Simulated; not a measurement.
**Stack of 1T-IrSe2 under 1T-MnBr2, shifted by two thirds of the diagonal in a perpendicular field**

Aim: how the stack of 1T-IrSe2 under 1T-MnBr2, shifted by two thirds of the diagonal screens a field along its normal, and what the field does to its bands. A positive field points along +c.

Calculated with an electronic-structure code; plane-wave DFT, PBE+U-D4, built-in PAW.

## Step 1: The starting structure

The cell holds 6 atoms: 2 Se, 1 Ir, 2 Br and 1 Mn. Cell: a = 3.547 Å, b = 3.547 Å, c = 48.984 Å, α = 90.0°, β = 90.0°, γ = 120.0°. Regions: layer 1: 1T-IrSe2, 3 atoms (2 Se and 1 Ir); layer 2: 1T-MnBr2, 3 atoms (2 Br and 1 Mn). Vacuum lies along c.

## Step 2: Relaxation

The starting cell is a guess, so the in-plane lattice and the atoms are relaxed first, with the slab cut off from its images along the normal.

Input file input.yaml:

```yaml
crystal:
  lattice:
    - [3.54728, 0.0, 0.0]
    - [-1.77364, 3.0720345943, 0.0]
    - [0.0, 0.0, 48.9839211443]
  atoms:
    - { symbol: Se, position: [0.6666666667, 0.3333333333, 0.4082972439] }
    - { symbol: Ir, position: [0.0, 0.0, 0.4369515694], spin: 1.0 }
    - { symbol: Se, position: [0.3333333333, 0.6666666667, 0.4656058947] }
    - { symbol: Br, position: [0.3333333333, 0.6666666667, 0.5299127106] }
    - { symbol: Mn, position: [0.6666666667, 0.3333333333, 0.5608077333], spin: 4.0 }
    - { symbol: Br, position: [0.0, 0.0, 0.5917027561] }
  periodic: [true, true, false]
magnetization:
  spin_polarized: true
kpoints:
  mp_grid: { grid: [12, 12, 1] }
hamiltonian:
  xc: pbe
  dispersion: d4
  hubbard: { sites: [{ species: Mn, l: d, u_eff: 3.0 }] }
scf:
  occupations: { method: fermi_dirac, width: 0.05 }
  convergence: { dr2_threshold: 1.0e-09 }
relax:
  f_tol: 0.004
  max_steps: 90
  cell: {}
output:
  write_potential: true
  write_density: true
  volumetric_format: npy
```

Run with:

```
> dft run input.yaml --threads 4 --pin off --max-ram 12288MiB --backend cpu --events-out ev --progress --plain --runs-dir out
```

Numbers of over 12 decimals in the logs are rounded to 6 here.

What it wrote:

```text
Warning: relax.cell: scf.convergence.dr2_threshold = 1e-9 eV is looser than the 1.66486647377e-10 eV advised for a relaxation that steers and ends on the stress (1e-10 eV for each atom of the cell: 6, times the square of relax.cell.stress_2d_tol = 0.05 N/m over 19.0 Å (the atoms' height at the walk's start and 5 Å past either face), 2.634e-2 GPa, over a crystal's default 0.05). What an SCF threshold leaves in a stress goes as its square root, and in the free energy as the threshold itself, and one threshold admits the most on a small cell: [figures from the program's tests cut] Set scf.convergence.dr2_threshold to 1.66486647377e-10 eV or tighter. [rest of the remark cut]
Se: projections on atomic orbitals take those of the free atom [Ar] 3d10 4s2 4p4, of charge +0.00 (hamiltonian.pseudopotentials.projection_atoms); the dataset's partial waves leave at most 2.3e-6 of an orbital's norm unspanned inside its sphere
Ir: projections on atomic orbitals take those of the free atom [Kr 4d10 4f14] 5s2 5p6 5d7 6s2, of charge +0.00 (hamiltonian.pseudopotentials.projection_atoms); the dataset's partial waves leave at most 8.4e-5 of an orbital's norm unspanned inside its sphere
Br: projections on atomic orbitals take those of the free atom [Ar 3d10] 4s2 4p5, of charge +0.00 (hamiltonian.pseudopotentials.projection_atoms); the dataset's partial waves leave at most 2.8e-6 of an orbital's norm unspanned inside its sphere
Mn: projections on atomic orbitals take those of the free atom [Ne] 3s2 3p6 3d5 4s2, of charge +0.00 (hamiltonian.pseudopotentials.projection_atoms); the dataset's partial waves leave at most 9.0e-7 of an orbital's norm unspanned inside its sphere
Engine: dft, x86_64-unknown-linux-gnu
Pseudopotentials: kind: paw
Pseudopotential: Se, paw, valence charge 16, recommended cutoff 420 eV (normal), Se.paw
Pseudopotential: Ir, paw, valence charge 17, recommended cutoff 420 eV (normal), Ir.paw
Pseudopotential: Br, paw, valence charge 7, recommended cutoff 420 eV (normal), Br.paw
Pseudopotential: Mn, paw, valence charge 15, recommended cutoff 420 eV (normal), Mn.paw
Functional definition: PBE
  parameter kappa = 0.804
  parameter beta = 0.066725
  exchange = pbe_x(kappa = kappa, mu = beta*pi^2/3)
  correlation = pbe_c(beta = beta)
Crystal: 6 atoms, lattice volume = 533.796 Å³
Basis set: ecut = 420 eV, 10345 PW (Γ), exchange–correlation on 48×48×720 points (8 copies of the dense FFT grid, shifted against one another)
Bands: 50, of which v1, the nominal top of the filled ones, is band 39 counted from 1 (38 counted from 0)
Symmetry: 6 space group operations
Space group: P3m1 (ITA 156), of the structure as read, at distance tolerance 8.1e-5 Å
Magnetic group: BNS 156.49 (UNI 1279), of the structure as read, at distance tolerance 8.1e-5 Å
k-points: 19 of 144 (time reversal used)
Non-local potential: Se, projectors of the file, l = 0: 2, l = 1: 2, l = 2: 3, l = 3: 1
Non-local potential: Ir, projectors of the file, l = 0: 3, l = 1: 2, l = 2: 2, l = 3: 1
Non-local potential: Br, projectors of the file, l = 0: 2, l = 1: 2, l = 2: 2
Non-local potential: Mn, projectors of the file, l = 0: 3, l = 1: 2, l = 2: 3, l = 3: 1
PAW form: soft (Blöchl's): semilocal exchange-correlation on the pseudo side does not see the compensation charge
PAW one-centre angular grid: Se, 590 points (default); XC on 64 Gauss nodes
PAW one-centre angular grid: Ir, 590 points (default); XC on 64 Gauss nodes
PAW one-centre angular grid: Br, 110 points (default); XC on 64 Gauss nodes
PAW one-centre angular grid: Mn, 590 points (default); XC on 64 Gauss nodes
Initial density: superposition of atomic densities (neutral atoms: chi_scale 0, normalization atom)
Starting moments: Σ|m| = 5 μB on 2 of 6 sites
Initial wavefunctions: pseudopotential atomic-orbital guess
Functional: x = pbe(κ = 0.804, μ = 0.219515), c = pbe(β = 0.066725)
SCF iter   1: F=—  HF=-32342.515636 eV  |F-HF|=—  |Δ(HF+E_count)|=         —  Δρ=2.01e-2 (↑2.01e-2 ↓1.54e-2)  dr2=2.67e0  dr2_m=1.09e0  M=5.325 μB ∫|m|=5.336 μB  β_m=0.30  ethr=3.10e-3  ⟨swp⟩=19.1  Hψ=13541  notcnv=0  defer=21
preconditioner: auto → none  [metal: Δε(μ)=0.053 eV  Ē_g=9.982 eV  σ=0.050 eV  W_gap=0.26  n_scr=30 (ndim 8)  ℏωp=10.4 eV  f_vac=0.740  D(μ)=3.48/eV (n_scr^D=16)  sad-step TF]
SCF iter   2: F=—  HF=-32342.380368 eV  |F-HF|=—  |Δ(HF+E_count)|=   1.35e-1  Δρ=1.39e-2 (↑1.39e-2 ↓1.06e-2)  dr2=9.81e-1  dr2_m=5.39e-1  M=5.391 μB ∫|m|=5.400 μB  β_m=0.30  ethr=3.10e-3  ⟨swp⟩=2.7  Hψ=2505  notcnv=0  defer=146
SCF iter   3: F=—  HF=-32342.347675 eV  |F-HF|=—  |Δ(HF+E_count)|=   3.27e-2  Δρ=7.47e-3 (↑7.47e-3 ↓7.35e-3)  dr2=3.28e-1  dr2_m=2.27e-1  M=5.479 μB ∫|m|=5.488 μB  β_m=0.30  ethr=1.26e-3  ⟨swp⟩=4.1  Hψ=4244  notcnv=0  defer=165
SCF iter   4: F=—  HF=-32342.478213 eV  |F-HF|=—  |Δ(HF+E_count)|=   1.31e-1  Δρ=6.18e-3 (↑5.14e-3 ↓6.18e-3)  dr2=1.83e0  dr2_m=1.24e-1  M=5.295 μB ∫|m|=5.306 μB  β_m=0.30  ethr=4.21e-4  ⟨swp⟩=4.2  Hψ=3862  notcnv=0  defer=173
SCF iter   5: F=—  HF=-32342.388182 eV  |F-HF|=—  |Δ(HF+E_count)|=   9.00e-2  Δρ=4.04e-3 (↑4.04e-3 ↓3.89e-3)  dr2=5.31e-2  dr2_m=7.14e-2  M=5.362 μB ∫|m|=5.371 μB  β_m=0.30  ethr=4.21e-4  ⟨swp⟩=3.8  Hψ=3402  notcnv=0  defer=170
SCF iter   6: F=—  HF=-32342.398821 eV  |F-HF|=—  |Δ(HF+E_count)|=   1.06e-2  Δρ=2.85e-3 (↑2.82e-3 ↓2.85e-3)  dr2=5.14e-3  dr2_m=3.85e-2  M=5.339 μB ∫|m|=5.349 μB  β_m=0.30  ethr=6.81e-5  ⟨swp⟩=2.6  Hψ=3226  notcnv=0  defer=165
SCF iter   7: F=—  HF=-32342.407049 eV  |F-HF|=—  |Δ(HF+E_count)|=   8.23e-3  Δρ=2.20e-3 (↑2.07e-3 ↓2.20e-3)  dr2=1.66e-3  dr2_m=2.20e-2  M=5.306 μB ∫|m|=5.316 μB  β_m=0.30  ethr=6.59e-6  ⟨swp⟩=3.1  Hψ=3603  notcnv=0  defer=165
SCF iter   8: F=—  HF=-32342.411674 eV  |F-HF|=—  |Δ(HF+E_count)|=   4.62e-3  Δρ=1.66e-3 (↑1.66e-3 ↓1.63e-3)  dr2=3.35e-4  dr2_m=1.32e-2  M=5.279 μB ∫|m|=5.288 μB  β_m=0.30  ethr=2.13e-6  ⟨swp⟩=2.8  Hψ=3479  notcnv=0  defer=165
SCF iter   9: F=—  HF=-32342.414632 eV  |F-HF|=—  |Δ(HF+E_count)|=   2.96e-3  Δρ=1.29e-3 (↑1.28e-3 ↓1.29e-3)  dr2=8.63e-5  dr2_m=8.03e-3  M=5.252 μB ∫|m|=5.260 μB  β_m=0.30  ethr=4.30e-7  ⟨swp⟩=3.0  Hψ=3636  notcnv=0  defer=165
Mixer restart at iter 9: flushing history
spin-set hold released at iteration 9 (site moments contracting): the magnetisation degrees of freedom join the quasi-Newton model from the next iteration; the mixer history was flushed
[...]
SCF iter  10: F=—  HF=-32342.974956 eV  |F-HF|=—  |Δ(HF+E_count)|=   2.51e-3  Δρ=9.31e-4 (↑9.31e-4 ↓9.24e-4)  dr2=2.46e-5  dr2_m=4.69e-3  M=5.048 μB ∫|m|=5.055 μB  β_m=0.65  ethr=5.31e-8  ⟨swp⟩=3.0  Hψ=3921  notcnv=0  defer=166
SCF iter  11: F=—  HF=-32342.978819 eV  |F-HF|=—  |Δ(HF+E_count)|=   3.86e-3  Δρ=3.41e-4 (↑1.54e-4 ↓3.41e-4)  dr2=3.79e-3  dr2_m=1.17e-4  M=5.003 μB ∫|m|=5.010 μB  β_m=0.48  ethr=3.16e-8  ⟨swp⟩=4.1  Hψ=4870  notcnv=0  defer=166
SCF iter  12: F=—  HF=-32342.978397 eV  |F-HF|=—  |Δ(HF+E_count)|=   4.22e-4  Δρ=1.70e-4 (↑1.70e-4 ↓1.38e-4)  dr2=6.24e-4  dr2_m=1.16e-4  M=5.003 μB ∫|m|=5.010 μB  β_m=0.53  ethr=3.16e-8  ⟨swp⟩=4.0  Hψ=4583  notcnv=0  defer=166
SCF iter  13: F=—  HF=-32342.978637 eV  |F-HF|=—  |Δ(HF+E_count)|=   2.40e-4  Δρ=1.91e-4 (↑1.91e-4 ↓1.01e-4)  dr2=2.36e-3  dr2_m=5.06e-5  M=4.997 μB ∫|m|=5.005 μB  β_m=0.37  ethr=3.16e-8  ⟨swp⟩=4.0  Hψ=4328  notcnv=0  defer=166  recentre
SCF iter  14: F=—  HF=-32342.978432 eV  |F-HF|=—  |Δ(HF+E_count)|=   2.05e-4  Δρ=9.34e-5 (↑9.34e-5 ↓8.92e-5)  dr2=2.24e-4  dr2_m=4.14e-5  M=4.995 μB ∫|m|=5.005 μB  β_m=0.47  ethr=3.16e-8  ⟨swp⟩=4.0  Hψ=4451  notcnv=0  defer=167
SCF iter  15: F=—  HF=-32342.978461 eV  |F-HF|=—  |Δ(HF+E_count)|=   2.89e-5  Δρ=4.25e-5 (↑4.25e-5 ↓3.33e-5)  dr2=8.44e-5  dr2_m=5.57e-6  M=4.988 μB ∫|m|=5.004 μB  β_m=0.34  ethr=3.16e-8  ⟨swp⟩=3.1  Hψ=3451  notcnv=0  defer=167
SCF iter  16: F=—  HF=-32342.978452 eV  |F-HF|=—  |Δ(HF+E_count)|=   8.22e-6  Δρ=1.00e-5 (↑9.42e-6 ↓1.00e-5)  dr2=7.85e-7  dr2_m=4.87e-7  M=4.985 μB ∫|m|=5.006 μB  β_m=0.43  ethr=3.16e-8  ⟨swp⟩=2.6  Hψ=2961  notcnv=0  defer=167
SCF iter  17: F=—  HF=-32342.978453 eV  |F-HF|=—  |Δ(HF+E_count)|=   4.04e-7  Δρ=6.15e-6 (↑5.65e-6 ↓6.15e-6)  dr2=4.76e-8  dr2_m=1.84e-7  M=4.984 μB ∫|m|=5.007 μB  β_m=0.62  ethr=1.01e-9  ⟨swp⟩=3.5  Hψ=3729  notcnv=0  defer=167
SCF iter  18: F=—  HF=-32342.978453 eV  |F-HF|=—  |Δ(HF+E_count)|=   4.12e-7  Δρ=3.00e-6 (↑3.00e-6 ↓2.81e-6)  dr2=3.24e-7  dr2_m=2.55e-8  M=4.984 μB ∫|m|=5.008 μB  β_m=0.62  ethr=6.11e-11  ⟨swp⟩=3.7  Hψ=4151  notcnv=0  defer=167
SCF iter  19: F=—  HF=-32342.978453 eV  |F-HF|=—  |Δ(HF+E_count)|=   3.51e-8  Δρ=8.22e-7 (↑8.22e-7 ↓7.29e-7)  dr2=4.16e-9  dr2_m=2.92e-9  M=4.983 μB ∫|m|=5.008 μB  β_m=0.69  ethr=6.11e-11  ⟨swp⟩=3.3  Hψ=3800  notcnv=0  defer=167
SCF iter  20: F=—  HF=-32342.978453 eV  |F-HF|=—  |Δ(HF+E_count)|=   3.70e-9  Δρ=3.22e-7 (↑3.22e-7 ↓2.94e-7)  dr2=1.39e-9  dr2_m=3.65e-10  M=4.983 μB ∫|m|=5.008 μB  β_m=0.66  ethr=5.34e-12  ⟨swp⟩=3.5  Hψ=4158  notcnv=0  defer=167
iter 21 met the thresholds in force, and the SCF goes on: an eigenvalue changes by 0.08 meV, over its tolerance of 0.05 meV (output.eigenvalues, Limitations)
SCF iter  21: F=-32342.978453 eV  HF=-32342.978453 eV  |F-HF|=3.86e-10  |Δ(HF+E_count)|=  2.55e-10  Δρ=1.27e-7 (↑8.69e-8 ↓1.27e-7)  dr2=2.97e-10  dr2_m=3.19e-11  M=4.983 μB ∫|m|=5.008 μB  β_m=0.60  ethr=1.28e-12  ⟨swp⟩=2.9  Hψ=4069  notcnv=0
SCF iter  22: F=-32342.978453 eV  HF=-32342.978453 eV  |F-HF|=1.39e-9  |Δ(HF+E_count)|=  4.07e-10  Δρ=1.67e-7 (↑1.67e-7 ↓1.20e-7)  dr2=1.40e-9  dr2_m=1.31e-11  M=4.983 μB ∫|m|=5.008 μB  β_m=0.41  ethr=1.00e-12  ⟨swp⟩=3.0  Hψ=2812  notcnv=0  defer=167  recentre
SCF iter  23: F=-32342.978453 eV  HF=-32342.978453 eV  |F-HF|=6.55e-11  |Δ(HF+E_count)|=  7.42e-10  Δρ=7.39e-8 (↑5.07e-8 ↓7.39e-8)  dr2=1.03e-10  dr2_m=1.12e-11  M=4.983 μB ∫|m|=5.008 μB  ethr=1.00e-12  ⟨swp⟩=1.4  Hψ=5086  notcnv=0
SCF 1 converged in 23 iterations: F = -32342.978453 eV  dr2 = 1.03e-10
a single-point calculation of the run's input, under the relaxation's own `scf.mixing.negative_modes` where the relaxation goes by `scf.lower_state_search: light` itself or types `scf.max_iter`, was made at the relaxed geometry, from the atoms, in 23 SCF iterations in all. It converged +0.0 meV from the relaxation's final energy, with moments (0.00, 0.00, 0.00, 0.07, 4.51, 0.07 Bohr magnetons, atom by atom), which does not count as lower, and the relaxation's result stands. No further magnetic order was relaxed to its end, and one can end lower (see `relax.adjacent_minimum`).
SCF converged after 14 iterations
an eigenvalue changed by more than its tolerance at an iteration that met the thresholds in force, so the SCF went on 4 times, its first undamped step at iteration 10: the last check found none over its tolerance
Magnetization: 4.9833 μB (41.4917 up, 36.5083 down)
Absolute magnetization: 5.0072 μB (∫|ρ↑−ρ↓|, with the PAW one-centre terms)
Spin contamination: 0.0920 ħ² per cell (⟨S²⟩ above its minimum at these occupations)
Per-site moments (μB) at R_I (Å): [(-0.00210366, 1.045992), (-0.00286649, 1.018877), (-0.00303427, 1.018877), (0.071925, 1.105303), (4.508833, 1.105303), (0.073216, 1.105859)]
Free energy (F): -32342.978453 eV
Harris-Foulkes:  -32342.978453 eV  (|F-HF|=8.73e-11)
Internal energy: -32342.952476 eV  (E = F + TS)
E sigma→0 (E₀):  -32342.965464 eV
Entropy (-TS):   -0.025978 eV (-4.330 meV/atom)
Fermi energy:    -5.238868 eV
--- Per-component energies (eV) ---
  E_band       = -2522.962734
  E_kinetic    = 1423.634809
  E_local      = -396774.106865  (includes V_loc(G=0)·N_el)
  E_nonlocal   = -720.648058
  E_hartree    = 197264.485485
  E_xc         = -1114.203500
  E_vxc        = -842.536468  (∫ρ·V_xc dr)
  E_hubbard    = 0.421391  (on-site DFT+U / exact-exchange correction)
  E_vhub       = -7.087292  (the Hubbard potential's part of the band-sum identity)
  E_paw        = -18849.375609  (= ΣΔE_a)
  E_vpaw       = -131.190670  (= ΣTr[D̂ρ^β])
  E_aug_tail   = -0.001142  (compensation charges beyond the density's cutoff)
  E_ewald      = 186428.786072
  E_disp       = -1.945058  (pairwise vdW)
  E_smearing   = -0.025978  (= −TS)
  E_closure    = -0.000000  (closes the sum)
  Σ components = -32342.978453   (vs F -32342.978453, Δ=0.00e0)
--- Forces (eV/Å), atoms counted from 1 ---
  atom   1  Se     0.00000000     0.00000000     0.00046006
  atom   2  Ir    -0.00000000    -0.00000000     0.00009096
  atom   3  Se    -0.00000000     0.00000000    -0.00120124
  atom   4  Br    -0.00000000    -0.00000000     0.00052530
  atom   5  Mn    -0.00000000     0.00000000    -0.00050663
  atom   6  Br     0.00000000     0.00000000     0.00063106
  max |Σ_I F_I| component: 5.02e-7 eV/Å
--- 2D stress c σ (N/m, compression-positive) ---
        0.017870       0.000000      -0.000000
        0.000000       0.017870       0.000000
       -0.000000       0.000000       0.000000
  P = ½ c Tr σ = 0.0179 N/m
--- Band table (eV; the first three rows and the last of 38) ---
  k-point 0 ↑: bands = [... 35 lower, -7.2780, -6.6586, -6.6586, -6.0747, -5.6433, -5.5157, -5.5157, -2.8251, ... 7 higher]
  k-point 1 ↑: bands = [... 35 lower, -7.4007, -6.9175, -6.6965, -6.2866, -5.8371, -5.4281, -5.1100, -2.5559, ... 7 higher]
  k-point 2 ↑: bands = [... 35 lower, -7.6463, -7.4257, -6.7756, -6.6675, -5.5630, -5.3265, -4.9451, -3.0843, ... 7 higher]
  k-point 18 ↓: bands = [... 35 lower, -5.6919, -5.4952, -3.0837, -3.0109, -2.9415, -2.9040, -2.8074, -2.6339, ... 7 higher]
  the weakly bound empty levels are not read free of the cell's end (hubbard_term)
--- Relaxed structure (9 steps of the walk, 8 accepted, 1 SCFs on fresh bases) ---
  F+E_penalty+E_count = -32342.97845317 eV   max|allowed force component| = 1.201e-3 eV/Å   (the final SCF, on the basis selected at the relaxed cell)
  cell:  # Å, volume = 595.5616 Å³
    - [3.746893, 0.0, 0]
    - [-1.873446, 3.244904, 0]
    - [0, 0, 48.9839211443]
  atoms:
    - { symbol: Se, position: [0.666667, 0.333333, 0.407519] }
    - { symbol: Ir, position: [-4.292348784176723e-18, 0, 0.434527] }
    - { symbol: Se, position: [0.333333, 0.666667, 0.458864] }
    - { symbol: Br, position: [0.333333, 0.666667, 0.531828] }
    - { symbol: Mn, position: [0.666667, 0.333333, 0.564107] }
    - { symbol: Br, position: [8.374134145602385e-18, 0, 0.596433] }
```

It took 6 min on 4 threads of Intel Xeon Platinum 8488C (Sapphire Rapids), shared host; peak memory 1.9 GiB; 23 min of CPU time.

Step by step:

| step | energy less that of the first step (eV) | largest force component (eV/Å) | volume (Å³) |
| --- | --- | --- | --- |
| 1 | 0.0000 | 1.2634 | 533.80 |
| 2 | -0.4621 | 0.1708 | 563.98 |
| 3 | -0.5431 | 0.0760 | 583.71 |
| 4 | -0.5492 | 0.1029 | 594.87 |
| 5 | -0.5498 | 0.1415 | 596.15 |
| 6 | -0.5515 | 0.0436 | 595.36 |
| 7 | -0.5515 | 0.0610 | 595.67 |
| 8 | -0.5518 | 0.0064 | 595.48 |
| 9 | -0.5518 | 0.0008 | 595.56 |
| 10* | -0.5543 | 0.0012 | 595.56 |
| 10* | -0.5543 | 0.0012 | 595.56 |

Relaxation steps marked * repeat the geometry before them on a plane-wave basis chosen anew for their cell, so energy and pressure can jump there. Relaxation step 7 was tried and not accepted.

Forces are held to the 6 operations that the run works with; a distortion that breaks them can't arise in this run.

| cell as run | before | after | change |
| --- | --- | --- | --- |
| a (Å) | 3.547 | 3.747 | +5.6 % |
| b (Å) | 3.547 | 3.747 | +5.6 % |

The atoms that moved most (Å, along periodic axes as changes of fractional coordinates times the final cell, across vacuum about the mean position):

| atom | dx | dy | dz | length |
| --- | --- | --- | --- | --- |
| Se3 | 0.000 | 0.000 | -0.330 | 0.330 |
| Br6 | 0.000 | 0.000 | 0.232 | 0.232 |
| Mn5 | 0.000 | 0.000 | 0.162 | 0.162 |
| Ir2 | 0.000 | 0.000 | -0.119 | 0.119 |
| Br4 | 0.000 | 0.000 | 0.094 | 0.094 |
| Se1 | 0.000 | 0.000 | -0.038 | 0.038 |

Final coordinates:

```xyz
6
Lattice="3.7469 0.0000 0.0000 -1.8734 3.2449 0.0000 0.0000 0.0000 48.9839" Properties=species:S:1:pos:R:3
Se    1.8734    1.0816   19.9619
Ir    0.0000    0.0000   21.2848
Se    0.0000    2.1633   22.4770
Br    0.0000    2.1633   26.0510
Mn    1.8734    1.0816   27.6322
Br    0.0000    0.0000   29.2156
```

This step gave:

```
energy at zero smearing : -32342.9655 eV
total moment            : 4.983 μB
site moments            : -0.002104, -0.002866, -0.003034, 0.07193, 4.509, 0.07322 μB
```

Site moment by atom:

| atom | site moment (μB) |
| --- | --- |
| Se1 | 0.00 |
| Ir2 | 0.00 |
| Se3 | 0.00 |
| Br4 | 0.07 |
| Mn5 | 4.51 |
| Br6 | 0.07 |

The lattice constant a goes from 3.547 to 3.747 Å.

(Part 1 of 3 ends here.)

[Logs are printed without paths, hosts, clocks, repeated set-up lines and the standing remarks that a program may print on its own settings, such as how far it seeks lower states.]

[Hosts, paths, dates, database ids (printed as entryN), source tags and the programs' standing remarks are cut or masked in the printed files.]

[Maps of the electrostatic potential energy from the program leave out the sawtooth potential of an applied field or a dipole correction, so their vacuum need not be flat; planar profiles and work functions include it.]
